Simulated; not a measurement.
# Simulated STM of W(100)-(2x1)-Cl, hollow site

What would an STM show on W(100)-(2x1)-Cl, hollow site at several biases?

Program: an electronic-structure code. Level of theory: plane-wave DFT, r2SCAN, built-in PAW, in the first sound run; inputs show where later runs differ. Results are calculated unless marked as measured.

## (1) Set-up

The cell holds 11 atoms: 10 W and 1 Cl. Its edges and angles: a = 6.320 Å, b = 3.160 Å, c = 24.822 Å, α = 90.0°, β = 90.0°, γ = 90.0°. Vacuum lies along c.

## (2) Relaxing the slab

The structure is relaxed first, because levels and dipoles at a surface follow the positions of the outer atoms.

Input file input.yaml:

```yaml
crystal:
  lattice:
    - [6.32, 0.0, 0.0]
    - [0.0, 3.16, 0.0]
    - [0.0, 0.0, 24.8218601799]
  atoms:
    - { symbol: W, position: [0.0, 0.0, 0.3424400886] }
    - { symbol: W, position: [0.5, 0.0, 0.3424400886] }
    - { symbol: W, position: [0.25, 0.5, 0.406093658] }
    - { symbol: W, position: [0.75, 0.5, 0.406093658] }
    - { symbol: W, position: [0.0, 0.0, 0.4697472275] }
    - { symbol: W, position: [0.5, 0.0, 0.4697472275] }
    - { symbol: W, position: [0.25, 0.5, 0.5334007969] }
    - { symbol: W, position: [0.75, 0.5, 0.5334007969] }
    - { symbol: W, position: [0.0, 0.0, 0.5970543663] }
    - { symbol: W, position: [0.5, 0.0, 0.5970543663] }
    - { symbol: Cl, position: [0.25, 0.5, 0.6575599114] }
kpoints:
  mp_grid: { grid: [5, 9, 1] }
hamiltonian:
  xc: r2scan
scf:
  occupations: { method: fermi_dirac, width: 0.1 }
  convergence: { dr2_threshold: 1.0e-08 }
efield:
  axis: 3
  dipole_correction: true
  ramp_position: 0.97
  ramp_width: 0.06
relax:
  f_tol: 0.015
  max_steps: 90
  constraints: [{ sites: [0, 1, 2, 3] }]
output:
  write_potential: true
  write_density: true
  volumetric_format: npy
```

Launch:

```bash
dft run input.yaml --threads 4 --pin off --max-ram 12288MiB --backend cpu --events-out ev --progress --plain --runs-dir out
```

Numbers of over 12 decimals in the logs are rounded to 6 here.

The program printed:

```text
Engine: dft, aarch64-unknown-linux-gnu
Pseudopotentials: kind: paw
Pseudopotential: W, paw, valence charge 14, recommended cutoff 500 eV (meta_gga), W.paw
Pseudopotential: Cl, paw, valence charge 7, recommended cutoff 500 eV (meta_gga), Cl.paw
Functional definition: r2SCAN
  parameter k0 = 0.174
  parameter k1 = 0.065
  parameter a1 = 4.9479
  exchange = r2scan_x(k0 = k0, k1 = k1, a1 = a1)
  correlation = r2scan_c
Crystal: 11 atoms, lattice volume = 495.722 Å³
Basis set: ecut = 500 eV, 12599 PW (Γ), exchange–correlation on 192×96×768 points (64 copies of the dense FFT grid, shifted against one another)
Bands: 89, of which v1, the nominal top of the filled ones, is band 74 counted from 1 (73 counted from 0)
Symmetry: 4 space group operations
Space group: Pmm2 (ITA 25), of the structure as read, at distance tolerance 7.9e-5 Å
k-points: 15 of 45
Non-local potential: W, projectors of the file, l = 0: 3, l = 1: 2, l = 2: 2, l = 3: 1
Non-local potential: Cl, projectors of the file, l = 0: 2, l = 1: 2, l = 2: 2
PAW form: soft (Blöchl's): semilocal exchange-correlation on the pseudo side does not see the compensation charge
PAW frozen core: W, regenerated for the run's functional (the file was generated under x = pbe(κ = 0.804, μ = 0.219515), c = pbe(β = 0.066725))
PAW frozen core: Cl, regenerated for the run's functional (the file was generated under x = pbe(κ = 0.804, μ = 0.219515), c = pbe(β = 0.066725))
PAW one-centre angular grid: W, 590 points (default); XC on 160 Gauss nodes
PAW one-centre angular grid: Cl, 302 points (default); XC on 160 Gauss nodes
Initial density: superposition of atomic densities (neutral atoms: chi_scale 0, normalization atom), corrected by the library's trained network
Initial wavefunctions: pseudopotential atomic-orbital guess
Functional: x = r2scan, c = r2scan; τ floored in thin density (d = 2e-4 eV/Å³)
SCF iter   1: F=—  HF=-105047.554752 eV  |F-HF|=—  |Δ(HF+E_count)|=         —  Δρ=7.59e-3  dr2=1.22e0  dr2_τ=4.73e-1  ethr=1.77e-3  p=-0.026 e·Å  D=-9.48e-3 V/Å  ΔV_dip=0.24 eV  dr2_dipole=2.38e-1  V_vac-E_F(+/−)=4.61/4.38 eV  ⟨swp⟩=9.5  Hψ=6651  notcnv=0
efield: sawtooth ramp at fractional position 0.9700 (set: `efield.ramp_position`, or a place that a band, a saddle search or an elastic batch's reference lends), width 0.0600; the density the first Hamiltonian is built on has a dipole p = -0.026 e·Å; the dipole correction subtracts the counter field D = -9.48e-3 V/Å, which shifts the + side's vacuum level by +0.24 eV against the − side's; the planar-averaged density in the ramp window peaks in size at 2.5e-5 e/Å³
preconditioner: auto → LDOS  [metal: Δε(μ)=0.014 eV  Ē_g=5.398 eV  σ=0.100 eV  W_gap=0.04  n_scr=78 (ndim 8)  ℏωp=13.7 eV  f_vac=0.567  D(μ)=10.79/eV (n_scr^D=40)  β→1.0]
SCF iter   2: F=—  HF=-105047.658697 eV  |F-HF|=—  |Δ(HF+E_count)|=   1.04e-1  Δρ=4.97e-3  dr2=3.21e-1  dr2_τ=4.55e-2  ethr=8.32e-4  p=-0.010 e·Å  D=-3.69e-3 V/Å  ΔV_dip=0.09 eV  dr2_dipole=2.51e-2  V_vac-E_F(+/−)=4.29/4.20 eV  ⟨swp⟩=3.6  Hψ=2366  notcnv=0
SCF iter   3: F=—  HF=-105047.641079 eV  |F-HF|=—  |Δ(HF+E_count)|=   1.76e-2  Δρ=1.99e-3  dr2=5.97e-2  dr2_τ=8.52e-3  ethr=2.18e-4  p=-0.002 e·Å  D=-7.42e-4 V/Å  ΔV_dip=0.02 eV  dr2_dipole=5.30e-3  V_vac-E_F(+/−)=4.26/4.24 eV  ⟨swp⟩=2.3  Hψ=2125  notcnv=0
SCF iter   4: F=—  HF=-105047.638271 eV  |F-HF|=—  |Δ(HF+E_count)|=   2.81e-3  Δρ=5.02e-4  dr2=3.90e-3  dr2_τ=3.04e-4  ethr=4.06e-5  p=0.004 e·Å  D=1.29e-3 V/Å  ΔV_dip=-0.03 eV  dr2_dipole=6.66e-4  V_vac-E_F(+/−)=4.21/4.24 eV  ⟨swp⟩=2.1  Hψ=1728  notcnv=0
SCF iter   5: F=—  HF=-105047.638532 eV  |F-HF|=—  |Δ(HF+E_count)|=   2.61e-4  Δρ=2.09e-4  dr2=4.94e-4  dr2_τ=2.78e-5  ethr=2.65e-6  p=0.006 e·Å  D=2.09e-3 V/Å  ΔV_dip=-0.05 eV  dr2_dipole=2.43e-6  V_vac-E_F(+/−)=4.17/4.23 eV  ⟨swp⟩=2.3  Hψ=1886  notcnv=0
SCF iter   6: F=—  HF=-105047.638671 eV  |F-HF|=—  |Δ(HF+E_count)|=   1.39e-4  Δρ=9.31e-5  dr2=1.44e-4  dr2_τ=4.53e-6  ethr=3.36e-7  p=0.007 e·Å  D=2.47e-3 V/Å  ΔV_dip=-0.06 eV  dr2_dipole=1.82e-5  V_vac-E_F(+/−)=4.16/4.23 eV  ⟨swp⟩=2.1  Hψ=1932  notcnv=0
SCF iter   7: F=—  HF=-105047.638705 eV  |F-HF|=—  |Δ(HF+E_count)|=   3.39e-5  Δρ=4.31e-5  dr2=1.83e-5  dr2_τ=1.42e-6  ethr=9.81e-8  p=0.007 e·Å  D=2.64e-3 V/Å  ΔV_dip=-0.07 eV  dr2_dipole=3.00e-7  V_vac-E_F(+/−)=4.16/4.22 eV  ⟨swp⟩=2.0  Hψ=1856  notcnv=0
SCF iter   8: F=—  HF=-105047.638710 eV  |F-HF|=—  |Δ(HF+E_count)|=   4.46e-6  Δρ=1.03e-5  dr2=1.53e-6  dr2_τ=2.13e-7  ethr=1.25e-8  p=0.007 e·Å  D=2.72e-3 V/Å  ΔV_dip=-0.07 eV  dr2_dipole=3.74e-8  V_vac-E_F(+/−)=4.16/4.23 eV  ⟨swp⟩=2.9  Hψ=2577  notcnv=0
SCF iter   9: F=—  HF=-105047.639042 eV  |F-HF|=—  |Δ(HF+E_count)|=   3.32e-4  Δρ=4.32e-6  dr2=2.10e-7  dr2_τ=1.01e-8  ethr=1.04e-9  p=0.008 e·Å  D=2.75e-3 V/Å  ΔV_dip=-0.07 eV  dr2_dipole=2.15e-8  V_vac-E_F(+/−)=4.16/4.23 eV  ⟨swp⟩=2.5  Hψ=2032  notcnv=0
SCF iter  10: F=—  HF=-105047.639042 eV  |F-HF|=—  |Δ(HF+E_count)|=   1.16e-7  Δρ=1.61e-6  dr2=2.49e-8  dr2_τ=1.16e-9  ethr=1.43e-10  p=0.008 e·Å  D=2.75e-3 V/Å  ΔV_dip=-0.07 eV  dr2_dipole=8.11e-10  V_vac-E_F(+/−)=4.16/4.23 eV  ⟨swp⟩=2.3  Hψ=1898  notcnv=0
SCF iter  11: F=-105047.639042 eV  HF=-105047.639042 eV  |F-HF|=2.62e-10  |Δ(HF+E_count)|=   1.82e-8  Δρ=6.39e-7  dr2=4.23e-9  dr2_τ=3.88e-10  ethr=6.80e-12  p=0.008 e·Å  D=2.76e-3 V/Å  ΔV_dip=-0.07 eV  dr2_dipole=3.57e-11  V_vac-E_F(+/−)=4.16/4.23 eV  ⟨swp⟩=12.1  Hψ=10318  notcnv=0
SCF 1 converged in 11 iterations: F = -105047.639042 eV  dr2 = 4.23e-9
  greatest PAW one-centre occupation: 0.999 electrons in one spin orbital (limit 2), on the W atom at site 1 (counted from 0), in its partial waves of l = 0
relax step   1: F+E_penalty+E_count = -105047.63904190 eV  Δ(F+E_penalty+E_count) = +0.000e0 eV  max|allowed force component| = 1.361e0 eV/Å  Δτ_max = 0.0000 Å  (11 SCF iters, accepted)
Initial density: handed on by an earlier stage of this run
Initial wavefunctions: those handed on with the density
iter 1 solved again at ethr=1.05e-3 eV; its pass at ethr=3.10e-3 eV (dr2=1.54e0 eV) is discarded
SCF iter   1: F=—  HF=-105046.543330 eV  |F-HF|=—  |Δ(HF+E_count)|=         —  Δρ=1.33e-2  dr2=1.58e0  dr2_τ=1.20e1  ethr=1.05e-3  p=0.008 e·Å  D=2.76e-3 V/Å  ΔV_dip=-0.07 eV  dr2_dipole=1.22e-1  V_vac-E_F(+/−)=4.16/4.23 eV  ⟨swp⟩=1.5  Hψ=5439  notcnv=0
[...]
preconditioner: auto → LDOS  [metal: Δε(μ)=0.021 eV  Ē_g=5.430 eV  σ=0.100 eV  W_gap=0.05  n_scr=78 (ndim 8)  ℏωp=13.7 eV  f_vac=0.567  D(μ)=8.67/eV (n_scr^D=36)  β→1.0]
SCF iter   2: F=—  HF=-105048.251933 eV  |F-HF|=—  |Δ(HF+E_count)|=   6.55e-4  Δρ=8.86e-5  dr2=1.79e-4  dr2_τ=1.09e-5  ethr=5.87e-7  p=-0.017 e·Å  D=-6.27e-3 V/Å  ΔV_dip=0.16 eV  dr2_dipole=6.34e-6  V_vac-E_F(+/−)=4.36/4.20 eV  ⟨swp⟩=2.0  Hψ=2061  notcnv=0
SCF iter   3: F=—  HF=-105048.251917 eV  |F-HF|=—  |Δ(HF+E_count)|=   1.59e-5  Δρ=3.96e-5  dr2=2.50e-5  dr2_τ=1.77e-6  ethr=1.22e-7  p=-0.017 e·Å  D=-6.22e-3 V/Å  ΔV_dip=0.15 eV  dr2_dipole=4.44e-7  V_vac-E_F(+/−)=4.35/4.20 eV  ⟨swp⟩=3.3  Hψ=2585  notcnv=0
SCF iter   4: F=—  HF=-105048.251907 eV  |F-HF|=—  |Δ(HF+E_count)|=   1.02e-5  Δρ=9.37e-6  dr2=1.01e-6  dr2_τ=1.69e-7  ethr=1.70e-8  p=-0.017 e·Å  D=-6.22e-3 V/Å  ΔV_dip=0.15 eV  dr2_dipole=5.77e-8  V_vac-E_F(+/−)=4.35/4.20 eV  ⟨swp⟩=2.2  Hψ=1852  notcnv=0
SCF iter   5: F=—  HF=-105048.252243 eV  |F-HF|=—  |Δ(HF+E_count)|=   3.36e-4  Δρ=3.66e-6  dr2=1.28e-7  dr2_τ=2.42e-8  ethr=6.90e-10  p=-0.017 e·Å  D=-6.21e-3 V/Å  ΔV_dip=0.15 eV  dr2_dipole=4.15e-9  V_vac-E_F(+/−)=4.35/4.20 eV  ⟨swp⟩=2.6  Hψ=2368  notcnv=0
SCF iter   6: F=—  HF=-105048.252243 eV  |F-HF|=—  |Δ(HF+E_count)|=   3.49e-8  Δρ=1.15e-6  dr2=1.30e-8  dr2_τ=1.75e-9  ethr=8.68e-11  p=-0.017 e·Å  D=-6.21e-3 V/Å  ΔV_dip=0.15 eV  dr2_dipole=2.02e-9  V_vac-E_F(+/−)=4.35/4.20 eV  ⟨swp⟩=2.5  Hψ=2077  notcnv=0
SCF iter   7: F=-105048.252243 eV  HF=-105048.252243 eV  |F-HF|=5.68e-10  |Δ(HF+E_count)|=   9.84e-9  Δρ=5.21e-7  dr2=4.09e-9  dr2_τ=3.16e-10  ethr=6.80e-12  p=-0.017 e·Å  D=-6.20e-3 V/Å  ΔV_dip=0.15 eV  dr2_dipole=1.05e-9  V_vac-E_F(+/−)=4.35/4.20 eV  ⟨swp⟩=11.3  Hψ=9852  notcnv=0
SCF 7 converged in 7 iterations: F = -105048.252243 eV  dr2 = 4.09e-9
relax step   7: F+E_penalty+E_count = -105048.25224347 eV  Δ(F+E_penalty+E_count) = -3.917e-5 eV  max|allowed force component| = 3.048e-3 eV/Å  Δτ_max = 0.0025 Å  (7 SCF iters, accepted)
NSCF: frozen V_eff on 15 k-points
the band table was solved once a step of the walk had ended and its energy, with any forces and stress, was formed, with the checks that follow a solve (6233 applications of the Hamiltonian). They found nothing against the state; the energy, forces and stress were not computed again (output.eigenvalues in the input reference)
iter 1 solved again at ethr=2.80e-12 eV; its pass at ethr=3.10e-3 eV (dr2=4.11e-9 eV) is discarded
SCF iter   1: F=—  HF=-105048.252243 eV  |F-HF|=—  |Δ(HF+E_count)|=         —  Δρ=5.21e-7  dr2=4.09e-9  dr2_τ=3.15e-10  ethr=2.80e-12  p=-0.017 e·Å  D=-6.20e-3 V/Å  ΔV_dip=0.15 eV  dr2_dipole=1.05e-9  V_vac-E_F(+/−)=4.35/4.20 eV  ⟨swp⟩=2.5  Hψ=6439  notcnv=0
efield: sawtooth ramp at fractional position 0.9700 (kept from the solve that this one continues, or follows in the run), width 0.0600; the density the first Hamiltonian is built on has a dipole p = -0.017 e·Å; the dipole correction subtracts the counter field D = -6.20e-3 V/Å, which shifts the + side's vacuum level by +0.15 eV against the − side's; the planar-averaged density in the ramp window peaks in size at 9.8e-7 e/Å³
preconditioner: auto → LDOS  [metal: Δε(μ)=0.021 eV  Ē_g=5.430 eV  σ=0.100 eV  W_gap=0.05  n_scr=78 (ndim 8)  ℏωp=13.7 eV  f_vac=0.567  D(μ)=8.66/eV (n_scr^D=36)  β→1.0]
SCF iter   2: F=-105048.252243 eV  HF=-105048.252243 eV  |F-HF|=1.60e-9  |Δ(HF+E_count)|=   2.36e-9  Δρ=4.52e-7  dr2=3.03e-9  dr2_τ=3.02e-10  ethr=2.78e-12  p=-0.017 e·Å  D=-6.20e-3 V/Å  ΔV_dip=0.15 eV  dr2_dipole=9.52e-11  V_vac-E_F(+/−)=4.35/4.20 eV  ⟨swp⟩=10.4  Hψ=9005  notcnv=0
SCF 8 converged in 2 iterations: F = -105048.252243 eV  dr2 = 3.03e-9
NSCF: frozen V_eff on 15 k-points
the band table was solved once a step of the walk had ended and its energy, with any forces and stress, was formed, with the checks that follow a solve (6102 applications of the Hamiltonian). They found nothing against the state; the energy, forces and stress were not computed again (output.eigenvalues in the input reference)
WARN: The output density's exchange-correlation potential varies sharply where the density is thin. Do not read a vacuum level from v_tot or v_xc, or from such a field of the output density. On a cell that repeats whose density bears no net charge and no dipole along the vacuum's axis use v_es (v_loc + v_h of the components); under efield.dipole_correction with no amplitude use v_es + v_field, which holds any externa [...]
SCF converged after 2 iterations
Free energy (F): -105048.252243 eV
Harris-Foulkes:  -105048.252243 eV  (|F-HF|=1.60e-9)
Internal energy: -105047.968384 eV  (E = F + TS)
E sigma→0 (E₀):  -105048.110314 eV
Entropy (-TS):   -0.283859 eV (-25.805 meV/atom)
Fermi energy:    4.795248 eV
Dipole field:    D = -0.006194 V/Å  (p = -0.016969 e·Å, saw-weighted, corrected)
Work function:   Φ+ = 4.3535 eV   Φ− = 4.1997 eV
Levels:          The Fermi level and band energies are counted from a zero that moves with the ramp; work functions are not
--- Per-component energies (eV) ---
  E_band       = -3430.959218
  E_kinetic    = 4650.279756
  E_local      = -184188.756890  (includes V_loc(G=0)·N_el)
  E_nonlocal   = 50.848651
  E_hartree    = 89980.406487
  E_xc         = -2581.302926
  E_vxc        = -2716.251251  (∫ρ·V_xc dr)
  E_paw        = -86599.507804  (= ΣΔE_a)
  E_vpaw       = -1328.875816  (= ΣTr[D̂ρ^β])
  E_aug_tail   = -0.000464  (compensation charges beyond the density's cutoff)
  E_vtau       = 141.479602  (kinetic-family band-sum trace: ∫τ·v_τ [+ j·A + Jᵃ·Aᵃ] dr)
  E_efield     = 0.000053  (sawtooth field / dipole correction)
  E_vefield    = -0.487145  (∫n·V_field dr)
  E_ewald      = 73646.080648
  E_core_change = -6.015895  (= ΣΔE_core)
  E_smearing   = -0.283859  (= −TS)
  E_closure    = -0.000000  (closes the sum)
  Σ components = -105048.252243   (vs F -105048.252243, Δ=0.00e0)
--- Forces (eV/Å), atoms counted from 1 ---
  atom   1  W      0.02534325     0.00000000     1.69466774
  atom   2  W     -0.02534325     0.00000000     1.69466774
  atom   3  W     -0.00000000     0.00000000    -1.82034394
  atom   4  W     -0.00000000     0.00000000    -1.56960272
  atom   5  W      0.00049382     0.00000000     0.00305314
  atom   6  W     -0.00049382     0.00000000     0.00305314
  atom   7  W     -0.00000000     0.00000000    -0.00160087
  atom   8  W     -0.00000000     0.00000000    -0.00216563
  atom   9  W      0.00017297     0.00000000    -0.00168312
  atom  10  W     -0.00017297     0.00000000    -0.00168312
  atom  11  Cl     0.00000000     0.00000000     0.00159844
  max |Σ_I F_I| component: 3.92e-5 eV/Å
--- Band table (eV; the first three rows and the last of 15) ---
  k-point 0: bands = [... 70 lower, 4.2500, 4.5313, 4.6094, 4.7042, 4.8605, 4.9250, 5.0413, 5.0486, ... 11 higher]
  k-point 1: bands = [... 70 lower, 4.3295, 4.3615, 4.3851, 4.7849, 4.8462, 4.9836, 5.0467, 5.4481, ... 11 higher]
  k-point 2: bands = [... 70 lower, 4.0364, 4.1946, 4.3785, 4.6824, 5.2171, 5.4171, 5.5683, 5.6913, ... 11 higher]
  k-point 14: bands = [... 70 lower, 4.0902, 4.4212, 4.8114, 5.0825, 5.2911, 5.6927, 6.0422, 6.2421, ... 11 higher]
--- Relaxed structure (7 steps of the walk, 7 accepted, 0 SCFs on fresh bases) ---
  F+E_penalty+E_count = -105048.25224347 eV   max|allowed force component| = 3.048e-3 eV/Å
  atoms:
    - { symbol: W, position: [0.0, 0.0, 0.342440] }
    - { symbol: W, position: [0.500000, 0.0, 0.342440] }
    - { symbol: W, position: [0.250000, 0.500000, 0.406093658] }
    - { symbol: W, position: [0.75, 0.500000, 0.406093658] }
    - { symbol: W, position: [-0.00525304, 0.0, 0.469371] }
    - { symbol: W, position: [0.505253, 0.0, 0.469371] }
    - { symbol: W, position: [0.250000, 0.500000, 0.529637] }
    - { symbol: W, position: [0.75, 0.500000, 0.537243] }
    - { symbol: W, position: [0.032748, 0.0, 0.593927] }
    - { symbol: W, position: [0.467252, 0.0, 0.593927] }
    - { symbol: Cl, position: [0.250000, 0.500000, 0.666192] }
```

Elapsed: 5.5 min, on 4 threads of Arm Neoverse V1, shared host; peak memory 2.5 GiB.

This run has no spin polarisation although its electron count is odd.

Relaxation path:

```
step  energy less that of the first step (eV)  largest force component (eV/Å)
   1                                   0.0000                          1.3608
   2                                  -0.4260                          1.0095
   3                                  -0.5761                          0.5730
   4                                  -0.6061                          0.2506
   5                                  -0.6080                          0.2912
   6                                  -0.6132                          0.0203
   7                                  -0.6132                          0.0030
```

Forces are held to the 4 operations that the run works with; a distortion that breaks them can't arise in this run.

The atoms that moved most (Å):

```
atom      dx     dy      dz  length
 W10  -0.207  0.000  -0.078   0.221
  W9   0.207  0.000  -0.078   0.221
Cl11   0.000  0.000   0.214   0.214
  W8   0.000  0.000   0.095   0.095
  W7   0.000  0.000  -0.093   0.093
  W5  -0.033  0.000  -0.009   0.034
  W6   0.033  0.000  -0.009   0.034
```

This step gave:

| Property | Result |
| --- | --- |
| energy at zero smearing | -105048.1103 eV |
| work function, upper face | 4.354 eV |
| work function, lower face | 4.200 eV |
| dipole along the normal | -0.01697 e·Å |
| step between the vacuum levels | 0.1538 eV |

The relaxation took 7 steps and lowered the energy by 0.61 eV; the largest force on the free atoms ends at 0.0030 eV/Å.

The work function of the upper face is 4.35 eV.

(Continued in part 2 of 3.)

[Logs are printed without paths, hosts, clocks, repeated set-up lines and the standing remarks that a program may print on its own settings, such as how far it seeks lower states.]

[Hosts, paths, dates, database ids (printed as entryN), source tags and the programs' standing remarks are cut or masked in the printed files.]
